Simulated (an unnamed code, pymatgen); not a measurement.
**SnMo: diffraction from a script**

Aim: the powder lines of SnMo, from the structure by a short script. The structure is made up (other elements in a known structure type) and was relaxed with DFT (PBEsol) in that symmetry; it need not be stable.

Library: pymatgen 2026.9.24; kinematic powder X-ray diffraction, neutral independent atoms without anomalous dispersion, Lorentz-polarisation factor of an unpolarised beam without monochromator. For the neutron runs: kinematic powder neutron diffraction, constant wavelength, bound coherent scattering lengths of natural elements, Lorentz factor 1/(sin² θ cos θ), nuclear scattering alone.

## Run 1: Co Kα1 X-rays, λ = 1.78896 Å

File sample.cif:

```cif
data_sample
_cell_length_a 4.65137
_cell_length_b 3.29743
_cell_length_c 4.62606
_cell_angle_alpha 90.0000
_cell_angle_beta 90.0000
_cell_angle_gamma 90.0000
_space_group_name_H-M_alt 'Pmma'
_space_group_IT_number 51
loop_
_space_group_symop_operation_xyz
  'x,y,z'
  '-x,-y,-z'
  '-x+1/2,-y,z'
  'x+1/2,y,-z'
  'x+1/2,-y,-z'
  '-x+1/2,y,z'
  '-x,y,-z'
  'x,-y,z'
loop_
_atom_site_label
_atom_site_type_symbol
_atom_site_fract_x
_atom_site_fract_y
_atom_site_fract_z
_atom_site_occupancy
  Sn1 Sn 0.750000 0.500000 0.26967 1
  Mo1 Mo 0.750000 0.000000 0.77940 1
```

File run.py:

```python
from pymatgen.analysis.diffraction.xrd import ATOMIC_SCATTERING_PARAMS, XRDCalculator
from pymatgen.core import Structure

# the library's third Sn coefficient (2.118) makes f(Sn) 14 % too large; refitted to Waasmaier-Kirfel values
ATOMIC_SCATTERING_PARAMS["Sn"][2][0] = 2.78
s = Structure.from_file("sample.cif")
print(s.composition.formula, "|", len(s), "sites | density %.3f g/cm^3" % s.density)
calc = XRDCalculator(wavelength="CoKa1")
pat = calc.get_pattern(s, two_theta_range=(5, 75))
print("2theta      d       I   hkl x multiplicity")
for tt, d, i, hkls in zip(pat.x, pat.d_hkls, pat.y, pat.hkls):
    if i >= 1:
        print("%7.3f %7.4f %7.2f  " % (tt, d, i) + " ".join("(" + " ".join(map(str, h["hkl"])) + ")x%d" % h["multiplicity"] for h in hkls))
```

```console
$ python run.py
```

```text
Sn2 Mo2 | 4 sites | density 10.047 g/cm^3
2theta      d       I   hkl x multiplicity
 31.651  3.2800    1.28  (1 0 1)x4
 38.917  2.6851    1.78  (0 1 1)x4
 45.239  2.3257   25.61  (2 0 0)x2
 45.244  2.3255  100.00  (1 1 1)x8
 45.500  2.3130   22.87  (0 0 2)x2
 51.175  2.0711    3.15  (1 0 2)x4
 65.712  1.6487    8.43  (0 2 0)x2
 66.105  1.6400   15.04  (2 0 2)x4
```

It took 1.1 s on 4 threads of Arm Neoverse V2, with other jobs on the host, peak memory 0.16 GiB.

8 lines are printed; the strongest is 111 at 45.24° (d = 2.325 Å).

## Run 2: neutrons of λ = 1 Å

File run.py:

```python
from pymatgen.analysis.diffraction.neutron import NDCalculator
from pymatgen.core import Lattice, Structure

s = Structure.from_spacegroup(
    "Pmma", Lattice.orthorhombic(4.65137, 3.29743, 4.62606),
    ["Sn", "Mo"],
    [[0.75, 0.5, 0.26967],
     [0.75, 0, 0.7794]], tol=1e-3)
print(s.composition.formula, "|", len(s), "sites | density %.3f g/cm^3" % s.density)
calc = NDCalculator(wavelength=1)
pat = calc.get_pattern(s, two_theta_range=(1, 40))
print("2theta      d       I   hkl x multiplicity")
for tt, d, i, hkls in zip(pat.x, pat.d_hkls, pat.y, pat.hkls):
    if i >= 2:
        print("%7.3f %7.4f %7.2f  " % (tt, d, i) + " ".join("(" + " ".join(map(str, h["hkl"])) + ")x%d" % h["multiplicity"] for h in hkls))
```

```console
$ python run.py
```

```text
Sn2 Mo2 | 4 sites | density 10.047 g/cm^3
2theta      d       I   hkl x multiplicity
 24.830  2.3257   25.64  (2 0 0)x2
 24.832  2.3255  100.00  (1 1 1)x8
 24.968  2.3130   22.91  (0 0 2)x2
 27.941  2.0711    3.81  (1 0 2)x4
 35.308  1.6487   13.21  (0 2 0)x2
 35.501  1.6400   23.62  (2 0 2)x4
```

Run time: 1.1 s on 4 threads of Arm Neoverse V2 (shared host), peak memory 0.16 GiB.

6 lines are printed; the strongest is 111 at 24.83° (d = 2.325 Å).

## Run 3: X-rays of λ = 0.7749 Å

POSCAR:

```
sample
1.0
    4.6513700100     0.0000000000     0.0000000000
    0.0000000000     3.2974303200     0.0000000000
    0.0000000000     0.0000000000     4.6260620900
Sn Mo
2 2
Direct
0.75000000 0.50000000 0.26967000
0.25000000 0.50000000 0.73033000
0.75000000 0.00000000 0.77940000
0.25000000 0.00000000 0.22060000
```

File run.py:

```python
from pymatgen.analysis.diffraction.xrd import ATOMIC_SCATTERING_PARAMS, XRDCalculator
from pymatgen.core import Structure

# the library's third Sn coefficient (2.118) makes f(Sn) 14 % too large; refitted to Waasmaier-Kirfel values
ATOMIC_SCATTERING_PARAMS["Sn"][2][0] = 2.78
s = Structure.from_file("POSCAR")
print(s.composition.formula, "|", len(s), "sites | density %.3f g/cm^3" % s.density)
calc = XRDCalculator(wavelength=0.7749, debye_waller_factors={"Sn": 0.84, "Mo": 1.05})
pat = calc.get_pattern(s, two_theta_range=(0, 40))
rows = sorted(zip(pat.y, pat.x, pat.d_hkls, pat.hkls), key=lambda r: -r[0])[:25]
print("the strongest lines\n     I   2theta       d  hkl")
for i, tt, d, hkls in rows:
    print("%6.1f %8.3f %7.4f  " % (i, tt, d) + " ".join("(" + " ".join(map(str, h["hkl"])) + ")x%d" % h["multiplicity"] for h in hkls))
```

```console
$ python run.py
```

```text
Sn2 Mo2 | 4 sites | density 10.047 g/cm^3
the strongest lines
     I   2theta       d  hkl
 100.0   19.182  2.3255  (1 1 1)x8
  25.6   19.180  2.3257  (2 0 0)x2
  22.9   19.286  2.3130  (0 0 2)x2
  16.2   33.544  1.3427  (3 1 1)x8
  15.4   27.330  1.6400  (2 0 2)x4
  13.1   33.670  1.3378  (1 1 3)x8
   8.7   27.183  1.6487  (0 2 0)x2
   8.6   38.929  1.1627  (2 2 2)x8
   8.4   33.484  1.3450  (2 2 0)x4
   7.5   33.547  1.3426  (0 2 2)x4
   3.2   21.564  2.0711  (1 0 2)x4
   2.4   38.925  1.1628  (4 0 0)x2
   2.0   37.757  1.1974  (2 1 3)x8
   1.8   32.208  1.3968  (0 1 3)x4
   1.7   16.593  2.6851  (0 1 1)x4
   1.5   39.147  1.1565  (0 0 4)x2
   1.3   13.568  3.2800  (1 0 1)x4
   1.3   34.960  1.2899  (1 2 2)x8
   1.0   25.465  1.7580  (2 1 1)x8
   0.6   35.016  1.2879  (3 0 2)x4
   0.6   13.496  3.2974  (0 1 0)x2
   0.4   23.613  1.8936  (0 1 2)x4
   0.4   30.598  1.4684  (2 1 2)x8
   0.3   23.526  1.9005  (2 1 0)x4
   0.3   30.499  1.4731  (1 2 1)x8
```

It took 1.3 s on 4 threads of Arm Neoverse V2, on a shared host, peak memory 0.17 GiB.

25 lines are printed; the strongest is 111 at 19.18° (d = 2.325 Å).

**Reading.** The cell of run 1 is orthorhombic, Pmma. In the true structure no condition holds for general hkl: the lattice is primitive. Further conditions: hk0: h=2n (conditions on zones mark glide planes, those on rows screw axes). Absences alone leave P2_1ma, Pm2a and Pmma; intensities must choose among them. Among the listed lines only 111 and 102 break h+k+l=2n, only 101 breaks k+l=2n and only 011 and 102 break h+l=2n, so the primitive lattice rests on few lines. The listed lines don't settle it: they also obey conditions that the true group lacks (for one, 0kl: k+l=2n), since the lines that break them are weak, overlapped or out of range. Groups such as Pn2_1a, Pnma, Pn2n, Pnmn, Pn2b, Pnmb, Pn2_1m and Pnm2_1, each with conditions of its own, can't be excluded from this list.

[Logs are printed without paths, hosts, clocks, repeated set-up lines and the standing remarks that a program may print on its own settings, such as how far it seeks lower states.]

[A formula made up here can match a known compound.]
